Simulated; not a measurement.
# Lattice dynamics of SrO(001) slab, 2 layers, part 2 of 3

Wanted: phonon frequencies of SrO(001) slab, 2 layers and what follows from them.

DFT PBEsol, scalar-relativistic, plane waves, PAW.

So far. Step 4 (Tight relaxation): The largest force component left is 0.19 meV/Å, within the tolerances set.

### Step 5. Zone-centre response

The zone centre comes first: it holds the modes that light can see, as far as symmetry allows. The response to a homogeneous field gives the Born charges and the dielectric tensor.

The input, input.yaml:

```yaml
crystal:
  lattice:
    - [2.4997212407, 2.4997212407, 0.0]
    - [-2.4997212407, 2.4997212407, 0.0]
    - [0.0, 0.0, 28.95997136]
  atoms:
    - { symbol: O, position: [0.5, 0.5, 0.2288282872] }
    - { symbol: O, position: [0.0, 0.0, 0.3091556702] }
    - { symbol: Sr, position: [0.0, 0.0, 0.225048179] }
    - { symbol: Sr, position: [0.5, 0.5, 0.3129357785] }
  periodic: [true, true, false]
kpoints:
  mp_grid: { grid: [8, 8, 1] }
hamiltonian:
  xc: pbesol
scf:
  occupations: { method: fixed }
output:
  eigenvalues: true
phonons:
  method: dfpt
  dielectric: true
```

Started as:

```
$ dft run input.yaml --threads 8 --pin off --max-ram 14336MiB --backend cpu --events-out ev --progress --plain --runs-dir out
```

Numbers of over 12 decimals in the logs are rounded to 6 here.

The log of the run:

```text
Warning: phonons.dielectric: true without phonons.rigid_motions: the static dielectric tensor ε⁰ will be withheld (ε∞, Z* and the rows of modes are given); for a crystal or a slab, whose only rigid motions are the translations, set phonons.rigid_motions: translations
Warning: crystal.symmetry: narrowed to the stabiliser of the run's FFT grids — unitary ops 16 → 8. A phonons.method: dfpt run fills in the rows of the dynamical matrix that it does not solve by its symmetry operations, which is exact only for operations that map its FFT grids onto themselves: filled in by any other, the frequencies could depend on the order in which like atoms are typed, or, by more than the grids' own error, on where the crystal sits among the grids' points. Excluded: 8 operations. The run can therefore solve more perturbations, solve them on more k-points, or both, and cost more. [rest of the remark cut]
[...]
Crystal: 4 atoms, lattice volume = 361.919 Å³
Basis set: ecut = 420 eV, 7013 PW (Γ), exchange–correlation on 48×48×400 points (8 copies of the dense FFT grid, shifted against one another)
Bands: 20, of which v1, the nominal top of the filled ones, is band 16 counted from 1 (15 counted from 0)
Symmetry: 16 space group operations
k-points: 21 of 64 (irreducible under 2 space group operations, time reversal used)
[...]
SCF iter   1: F=—  HF=-8111.427562 eV  |F-HF|=—  |Δ(HF+E_count)|=         —  Δρ=5.54e-3  dr2=1.01e-1  ethr=1.77e-3  ⟨swp⟩=8.3  Hψ=2733  notcnv=0  defer=40
[...]
SCF iter   9: F=-8111.407651 eV  HF=-8111.407651 eV  |F-HF|=2.27e-11  |Δ(HF+E_count)|=  1.79e-10  Δρ=6.96e-8  dr2=2.16e-11  ethr=1.00e-12  ⟨swp⟩=24.0  Hψ=5488  notcnv=0
SCF 1 converged in 9 iterations: F = -8111.407651 eV  dr2 = 2.16e-11
[...]
DFPT response loops at Γ: preconditioner auto → none (the input reference at scf.mixing.eps_inf says where Resta's filter doesn't serve); β = 0.50; Broyden in place of MSR1
── the response to a field inside a basis, on 8×8×1 k-points: an SCF that follows is theirs, and a resumed run solves both again ──
Bands: 17, of which v1, the nominal top of the filled ones, is band 16 counted from 1 (15 counted from 0)
k-points: 10 of 64 (irreducible under 8 space group operations)
[...]
Eigensolver: Dense (10 Hₖ)
SCF iter   1: F=—  HF=-8111.406844 eV  |F-HF|=—  |Δ(HF+E_count)|=         —  Δρ=1.48e-4  dr2=1.85e-5  ethr=1.00e-1
[...]
SCF iter   4: F=-8111.406845 eV  HF=-8111.406845 eV  |F-HF|=1.22e-8  |Δ(HF+E_count)|=   1.22e-7  Δρ=3.13e-6  dr2=1.78e-8  ethr=9.43e-9
SCF 1 converged in 4 iterations: F = -8111.406845 eV  dr2 = 1.78e-8
[...]
SCF converged after 9 iterations
Free energy (F): -8111.407651 eV
[...]
Internal energy: -8111.407651 eV  (E = F + TS)
E sigma→0 (E₀):  -8111.407651 eV
Fermi energy:    -3.316224 eV
[...]
--- Band table (eV; the first three rows and the last of 21) ---
  k-point 0: bands = [... 12 lower, -3.4511, -3.4511, -3.3162, -3.3162, -1.1519 (-1.1521°), -0.6235 (-0.6255°), 0.2892, 0.3552]
  k-point 1: bands = [... 12 lower, -3.6903, -3.6902, -3.6272, -3.5221, -0.9393 (-0.9396°), -0.4574 (-0.4593°), 0.5534, 0.7006]
  k-point 2: bands = [... 12 lower, -4.2124, -4.0246, -4.0092, -3.9730, -0.3795 (-0.3797°), 0.0385 (0.0372°), 1.1225, 1.2431]
  k-point 20: bands = [... 12 lower, -3.7822, -3.7822, -3.3912, -3.3912, 0.9260, 0.9260, 2.9962, 2.9962]
  ° read free of the cell's end (the report's vacuum.weakly_bound_levels)
--- Phonons (Γ-DFPT): 8 representative perturbations + reference, on 21 of 64 k-points (Σ response iterations 35) ---
  ASR residual: 2.531e-4 → 0.000e0 eV/Å²; symmetrization residual: 4.096e-6 eV/Å²
  The last average, over the group as it would stand without the narrowing to the FFT grids, took up to 8.684e-6 eV/Å² of the zone centre's force constants
  ASR residual per site (eV/Å²): 1.35e-4 1.80e-4 2.53e-4 2.48e-4
  Γ frequencies (cm⁻¹): 0.00 0.00 0.00 107.76 107.76 176.69 249.53 249.53 259.04 259.04 309.23 413.10
  ε∞ (high-frequency dielectric tensor):
        1.558196    -0.000000     0.000000
       -0.000000     1.558196    -0.000000
        0.000000    -0.000000     1.168564
  α∞ (the layer's polarisability for a field applied outside it; Å, Gaussian; ε∞ is over the cell's 28.960 Å):
        1.286397    -0.000000     0.000000
       -0.000000     1.286397    -0.000000
        0.000000    -0.000000     0.388466
  ε⁰ (static dielectric tensor): not given — the deck does not say what the cell's rigid motions are, and on a molecule in a box or a wire the rigid rotations would enter the sum over the modes at Γ. For a crystal or a slab, whose only rigid motions are the translations, set phonons.rigid_motions: translations.
  Born effective charges Z* (e; rows j = field, columns β = displacement):
    site 0:
        -2.51689    0.00000   -0.00000
         0.00000   -2.51689   -0.00000
        -0.00000    0.00000   -0.51104
    site 1:
        -2.51689   -0.00000    0.00000
         0.00000   -2.51689    0.00000
         0.00000    0.00000   -0.51104
    site 2:
         2.51689   -0.00000   -0.00000
        -0.00000    2.51689   -0.00000
        -0.00000   -0.00000    0.51104
    site 3:
         2.51689   -0.00000    0.00000
        -0.00000    2.51689    0.00000
         0.00000    0.00000    0.51104
  Z* charge neutrality: 1.194e-3 e pre-enforcement
  solved inside a basis spanned on kpoints, on 8×8×1 k-points, its susceptibility summed on 12×12×1: ε∞ is read to err by 3.3e-3, Z* by 1.2e-2 e (field_mesh: kpoints solves on kpoints); Z* is corrected for what the basis lacks
  optical modes at Γ without the LO–TO term, one row a degenerate level:
      ω (cm⁻¹)  modes    IR ((D/Å)²/amu)
        107.76      2             0.0000
        176.69      1             0.0000
        249.53      2            43.2109
        259.04      2             0.0000
        309.23      1             0.0000
        413.10      1             0.8907
```

Run time: 34 s. Hardware: 8 threads of Arm Neoverse V1, shared host; peak memory 1.2 GiB; 4 min of CPU time.

Numbers from this step:

```
sum-rule residual before enforcement                    : 2.53e-4 eV/Å²
miss of the charge sum rule                             : 0.001194 e
estimated error of the dielectric tensor                : 0.003286
estimated error of the Born charges                     : 0.01215 e
point group                                             : 4/mmm
highest optical mode at the zone centre (no LO-TO term) : 413.1 cm⁻¹
lowest optical zone-centre mode                         : 107.8 cm⁻¹
largest Born charge (third of the trace)                : -1.848 e
```

Without the LO-TO term. Patterns of degenerate modes are one choice out of their space. The modes at Γ (shares of kinetic energy by element, %):

```
mode  frequency (cm⁻¹)  symmetry  O %  Sr %
   1               0.0  acoustic   15    85
   2               0.0  acoustic   15    85
   3               0.0  acoustic   15    85
   4             107.8        Eg    8    92
   5             107.8        Eg    8    92
   6             176.7       A1g    2    98
   7             249.5        Eu   85    15
   8             249.5        Eu   85    15
   9             259.0        Eg   92     8
  10             259.0        Eg   92     8
  11             309.2       A1g   98     2
  12             413.1       A2u   85    15
```

Displacements in mode 5 (107.8 cm⁻¹), the largest set to 1:
```
O1  -0.69  0.00  0.00
O2   0.69  0.00  0.00
Sr3 -1.00  0.00  0.00
Sr4  1.00  0.00  0.00
```

Displacements in mode 8 (249.5 cm⁻¹), the largest set to 1:
```
O1   1.00  0.06  0.00
O2   1.00  0.06  0.00
Sr3 -0.18 -0.01  0.00
Sr4 -0.18 -0.01  0.00
```

High-frequency dielectric tensor, averaged over the cell of height 29.0 Å or as lengthened by the program, vacuum included. Tensor:

```
       x      y      z
x  1.558      0      0
y      0  1.558      0
z      0      0  1.169
```

Born charge (rows field, columns displacement) (e), principal values of the symmetric part by kind of site:

```
atom  atoms with these values    low  middle   high   mean
  O1                        2  -2.52   -2.52  -0.51  -1.85
 Sr3                        2   0.51    2.52   2.52   1.85
```

In full for O1:

```
-2.52  0.00  0.00
 0.00 -2.52  0.00
 0.00  0.00 -0.51
```

Transverse modes. Infrared lines, with heights relative to the strongest:

```
position (cm⁻¹)  label  relative intensity
            108     Eg                 0.0
            177    A1g                 0.0
            250     Eu                 100
            259     Eg                 0.0
            309    A1g                 0.0
            413    A2u                 2.1
```

Before it was imposed, the acoustic sum rule was missed by 2.5e-4 eV/Å² and the charge sum rule by 0.0012 e. Small misses are needed for a sound result but don't prove that mesh and cutoff are converged. The lowest optical mode is real, 108 cm⁻¹.

[end of part 2 of 3]

[Logs are printed without paths, hosts, clocks, repeated set-up lines and the standing remarks that a program may print on its own settings, such as how far it seeks lower states.]

[Hosts, paths, dates, database ids (printed as entryN), source tags and the programs' standing remarks are cut or masked in the printed files.]
